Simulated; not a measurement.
# Heat carried by phonons in Ac2O3 (P-3m1), part 2 of 3

Aim: the lattice thermal conductivity of Ac2O3 against temperature, and which phonons carry it.

DFT LDA, scalar-relativistic, plane waves, PAW.

So far. Step 5 (Relaxing at the given volume, occupations fixed): The static pressure at this volume is -4.6 GPa, so this functional's own equilibrium cell is smaller.

The database entry behind the starting cell is an old determination (1949), so it need not match the best structure at ambient conditions.

**6. A first look at the harmonic spectrum**

Third-order constants cost many supercell runs, so a linear-response run first checks that the crystal is harmonically stable.

File input.yaml:

```yaml
crystal:
  lattice:
    - [4.0727372465, 0.0, 0.0]
    - [-2.0363686233, 3.5270939184, 0.0]
    - [0.0, 0.0, 6.3224891226]
  atoms:
    - { symbol: Ac, position: [0.3333333333, 0.6666666667, 0.2469466734] }
    - { symbol: Ac, position: [0.6666666667, 0.3333333333, 0.7530533266] }
    - { symbol: O, position: [0.0, 0.0, 0.0] }
    - { symbol: O, position: [0.3333333333, 0.6666666667, 0.642573608] }
    - { symbol: O, position: [0.6666666667, 0.3333333333, 0.357426392] }
kpoints:
  mp_grid: { grid: [6, 6, 4] }
hamiltonian:
  xc: lda
scf:
  occupations: { method: fixed }
output:
  eigenvalues: true
phonons:
  method: dfpt
  dielectric: true
  rigid_motions: translations
  qmesh: [3, 3, 2]
  temperatures: { t_max: 400, t_step: 50 }
  qpath:
    path:
      - [[0.0, 0.0, 0.0], [0.5, 0.0, 0.0], [0.33333333, 0.33333333, 0.0], [0.0, 0.0, 0.0], [0.0, 0.0, 0.5], [0.5, 0.0, 0.5], [0.33333333, 0.33333333, 0.5], [0.0, 0.0, 0.5]]
      - [[0.5, 0.0, 0.5], [0.5, 0.0, 0.0]]
      - [[0.33333333, 0.33333333, 0.0], [0.33333333, 0.33333333, 0.5]]
    npoints: 10
```

Run with:

```bash
dft run input.yaml --threads 18 --pin off --max-ram 92160MiB --backend cuda --events-out ev --progress --plain --runs-dir out
```

Numbers of over 12 decimals in the logs are rounded to 6 here.

The log of the run:

```text
Warning: phonons: the dynamical matrix that this run interpolates holds no multipole term above the dipole-dipole one, and a site of this crystal is no centre of inversion, so its interpolated transverse optical and acoustic branches and sound speeds can stay off near Gamma, and the density of states and the thermodynamics with them. What a run solves at a wave vector of phonons.qpoints, Gamma apart, where the deck admits one, is free of this, and under fd what a larger phonons.supercell samples
[...]
Crystal: 5 atoms, lattice volume = 90.822 Å³
Basis set: ecut = 590 eV, 2917 PW (Γ), exchange–correlation on 80×80×120 points (8 copies of the dense FFT grid, shifted against one another)
Bands: 36, of which v1, the nominal top of the filled ones, is band 30 counted from 1 (29 counted from 0)
Symmetry: 12 space group operations
k-points: 47 of 144 (irreducible under 2 space group operations, time reversal used)
[...]
SCF iter   1: F=—  HF=-33029.909673 eV  |F-HF|=—  |Δ(HF+E_count)|=         —  Δρ=9.69e-2  dr2=8.61e0  ethr=3.10e-3  ⟨swp⟩=6.2  Hψ=8290  notcnv=0  defer=163
[...]
SCF iter   2: F=—  HF=-33028.175605 eV  |F-HF|=—  |Δ(HF+E_count)|=    1.73e0  Δρ=4.22e-2  dr2=1.92e0  ethr=3.10e-3  ⟨swp⟩=4.0  Hψ=3573  notcnv=0  defer=162
[...]
SCF iter  12: F=-33027.617018 eV  HF=-33027.617018 eV  |F-HF|=0.00e0  |Δ(HF+E_count)|=  7.28e-12  Δρ=8.31e-8  dr2=4.80e-12  ethr=1.00e-12  ⟨swp⟩=20.5  Hψ=14475  notcnv=0
SCF 1 converged in 12 iterations: F = -33027.617018 eV  dr2 = 4.80e-12
[...]
NSCF: frozen V_eff on 24 k-points, pencils in batches of 32, up to order 144
[...]
NSCF: frozen V_eff on 24 k-points
[...]
DFPT response loops at q = (0, 0, 0) (fractional): preconditioner auto → Resta (q_TF=auto, 2.546 Å⁻¹)  ε∞=4.2 (no band partly filled); β = 1.00, the filter's whole step (`scf.mixing.beta` (0.50) is not read by the response loops at its default; to damp them type it under 1.00, their step now; it binds the ground state too); Anderson in place of MSR1; while a model of the screening serves, it and β = 1 on shorter waves in the place of filter and β
[...]
DFPT response loops at Γ: preconditioner auto → Resta (q_TF=auto, 2.546 Å⁻¹)  ε∞=4.2 (no band partly filled); β = 1.00, the filter's whole step (`scf.mixing.beta` (0.50) is not read by the response loops at its default; to damp them type it under 1.00, their step now; it binds the ground state too); Broyden in place of MSR1
[...]
SCF 1 converged in 3 iterations: F = -33027.592376 eV  dr2 = 7.94e-8
[...]
SCF converged after 12 iterations
[...]
site 1:
         4.05532    0.00000    0.00000
         0.00000    4.05532   -0.00000
         0.00000   -0.00000    3.84885
    site 2:
        -2.68909   -0.00000   -0.00000
        -0.00000   -2.68909    0.00000
        -0.00000    0.00000   -2.51391
    site 3:
        -2.71078   -0.00000   -0.00000
        -0.00000   -2.71078    0.00000
        -0.00000    0.00000   -2.59189
    site 4:
        -2.71078   -0.00000   -0.00000
        -0.00000   -2.71078    0.00000
        -0.00000    0.00000   -2.59189
  Z* charge neutrality: 8.219e-4 e pre-enforcement
  solved inside a basis spanned on kpoints, on 6×6×4 k-points, its susceptibility summed on 10×10×6: ε∞ is read to err by 1.1e-2, Z* by 2.3e-2 e (field_mesh: kpoints solves on kpoints); Z* is corrected for what the basis lacks
  optical modes at Γ without the LO–TO term, one row a degenerate level:
      ω (cm⁻¹)  modes    IR ((D/Å)²/amu)
         77.67      2             0.0000
        148.13      1             0.0000
        150.74      2            41.1343
        167.88      1            27.6091
        339.67      2            28.7911
        363.36      1             0.0000
        370.79      2             0.0000
        411.00      1             3.8894
  optical modes at Γ + LO–TO along q̂ = [1.0000, 0.0000, 0.0000]:
      ω (cm⁻¹)  modes    IR ((D/Å)²/amu)
         77.67      2             0.0000
        148.13      1             0.0000
        150.74      1            20.5671
        167.88      1            27.6091
        255.85      1             2.1824
        339.67      1            14.3956
        363.36      1             0.0000
        370.79      2             0.0000
        411.00      1             3.8894
        503.93      1            32.7803
  optical modes at Γ + LO–TO along q̂ = [0.0000, 1.0000, 0.0000]:
      ω (cm⁻¹)  modes    IR ((D/Å)²/amu)
         77.67      2             0.0000
        148.13      1             0.0000
        150.74      1            20.5671
        167.88      1            27.6091
        255.85      1             2.1824
        339.67      1            14.3956
        363.36      1             0.0000
        370.79      2             0.0000
        411.00      1             3.8894
        503.93      1            32.7803
  optical modes at Γ + LO–TO along q̂ = [0.0000, 0.0000, 1.0000]:
      ω (cm⁻¹)  modes    IR ((D/Å)²/amu)
         77.67      2             0.0000
        148.13      1             0.0000
        150.74      2            41.1343
        339.67      2            28.7911
        353.54      1             7.7943
        363.36      1             0.0000
        370.79      2             0.0000
        481.96      1            23.7042
--- Phonons (arbitrary-q DFPT): 6 irreducible q on the 3×3×2 mesh ---
  q = [0.0000, 0.0000, 0.0000] (star 1, of the zone-centre solve; hermiticity 1.85e-10, symmetrization 9.21e-11): -0.00 -0.00 -0.00 77.67 77.67 148.13 150.74 150.74 167.88 339.67 339.67 363.36 370.79 370.79 411.00
  q = [0.0000, 0.0000, -0.5000] (star 1, 6 solved perturbations in 180 linear systems a pass and spin channel, the states on 24 of 144 k-point pairs; hermiticity 6.90e-9, symmetrization 3.45e-9): 43.08 43.08 69.77 69.77 70.88 119.81 151.43 151.43 331.14 331.14 357.05 363.82 376.98 376.98 482.68
[...]
sum rule: each row above includes the acoustic sum rule's correction from the zone centre's row sums; it moved no ω² by more than (1.03 cm⁻¹)²
  mesh force constants: q→R imaginary residual 0.00e0; ASR residual 2.427e-4 → 0.000e0 eV/Å²; symmetrization residual 1.243e-14 eV/Å²
  interpolated dispersion: 94 rows × 15 modes
  density of states and harmonic sums: on the 18×18×10 q-mesh, interpolated from the force constants of a 3×3×2 supercell (with the dipole–dipole term)
  largest difference from the sums on the solved wave vectors: F 1.19e-2 eV, S 4.48e-5 and C_V 1.35e-5 eV/K
  zero-point energy: 0.207933 eV/cell   skipped modes (ω ≤ 0): 3   left out of the sums: 6.17e-5 of the cell's modes: C_V's classical limit lies that fraction below 3 k_B per atom; for a crystal, a wire or a layer, F and S can be off by more, and a phonons.interpolated_qmesh denser along its periods is the remedy for the sampling
```

The job ended after 16 s (1 × NVIDIA GB200 with 18 threads of Arm Neoverse V2, shared host; peak memory 2.6 GiB).

Numbers from this step:

```
lowest frequency on the path             : 0 cm⁻¹
zero-point energy                        : 0.2079 eV/cell
point group                              : -3m
highest frequency                        : 503.9 cm⁻¹
Debye temperature from the second moment : 488 K
```

LO-TO term included. Phonon branches along the path, in cm⁻¹:

```tsv
point	branch 1	branch 2	branch 3	branch 4	branch 12	branch 13	branch 14	branch 15
Γ	0	0	0	78	371	371	411	504
halfway	40	50	79	80	346	367	447	492
M	62	74	87	92	321	374	462	473
halfway	51	79	83	110	314	379	460	467
K	47	80	80	128	295	384	460	460
halfway	37	58	82	93	340	368	450	487
Γ	0	0	0	78	371	371	411	504
halfway	29	29	44	74	363	374	374	482
A	43	43	70	70	364	377	377	483
halfway	47	52	71	80	342	373	447	486
L	51	59	87	93	306	371	440	494
halfway	60	68	88	94	302	378	447	485
H	70	70	85	112	292	384	465	465
halfway	47	63	70	83	336	374	452	484
A	43	43	70	70	364	377	377	483
jump to L	51	59	87	93	306	371	440	494
halfway	59	60	93	93	315	373	446	488
M	62	74	87	92	321	374	462	473
jump to K	47	80	80	128	295	384	460	460
halfway	65	75	75	120	293	384	462	462
H	70	70	85	112	292	384	465	465
```

Tetrahedra on 18 18 10, mean over bins of 5 cm⁻¹. Table of phonon density of states by wavenumber; read off at these points:

wavenumber (cm⁻¹), phonon density of states (1/cm⁻¹/cell) and a bar:
```
        2      0.000 
       18      0.003 #
       38      0.019 #####
       52      0.072 ###################
       58      0.083 #######################
       72      0.061 ################
       82      0.089 ########################
       88      0.083 ######################
      108      0.034 #########
      122      0.053 ##############
      142      0.041 ###########
      158      0.038 ##########
      172      0.049 #############
      192      0.064 #################
      208      0.023 ######
      228      0.012 ###
      242      0.003 #
      262      0.001 
      278      0.017 #####
      292      0.072 ###################
      298      0.058 ################
      312      0.045 ############
      332      0.032 #########
      348      0.016 ####
      362      0.010 ###
      372      0.111 ##############################
      382      0.020 #####
      398      0.001 
      418      0.002 
      432      0.005 #
      452      0.058 ################
      468      0.009 ##
      488      0.040 ###########
      502      0.001
```

Born charge (rows field, columns displacement) (e), principal values of the symmetric part by kind of site:

```tsv
atom	atoms with these values	low	middle	high	mean
Ac1	2	3.85	4.06	4.06	3.99
O3	1	-2.69	-2.69	-2.51	-2.63
O4	2	-2.71	-2.71	-2.59	-2.67
```

In full for O4:

```
-2.71  0.00  0.00
 0.00 -2.71  0.00
 0.00  0.00 -2.59
```

ε∞:

```
4.53 0.00 0.00
0.00 4.53 0.00
0.00 0.00 4.62
```

Transverse modes. Infrared lines, with heights relative to the strongest:

```tsv
position (cm⁻¹)	label	IR intensity ((D/A)^2/amu), degenerate modes summed, relative
78	Eg	0.0
148	A1g	0.0
151	Eu	100
168	A2u	67
340	Eu	70
363	A1g	0.0
371	Eg	0.0
411	A2u	9.5
```

Harmonic. Thermo, by row:

```tsv
T (K)	F_vib (meV/atom)	S (J/mol-atom/K)	C_V (J/mol-atom/K)
0	41.59	0	0
50	40.9	3.993	6.71
100	37.08	10.7	12.93
150	29.92	16.78	17
200	19.83	22.04	19.53
250	7.2	26.58	21.11
300	-7.62	30.53	22.11
350	-24.35	33.99	22.78
400	-42.78	37.06	23.24
```

No mode is imaginary beyond numerical noise at the solved wavevectors.

[end of part 2 of 3]

[Logs are printed without paths, hosts, clocks, repeated set-up lines and the standing remarks that a program may print on its own settings, such as how far it seeks lower states.]

[Hosts, paths, dates, database ids (printed as entryN), source tags and the programs' standing remarks are cut or masked in the printed files.]

[A step with changed settings may run another functional than the one named; its input shows which.]

[Pressures of single members of a volume series are the stress at the run's cutoff; with an incomplete basis they can lie off −dE/dV of the same runs, and they are not shown converged.]
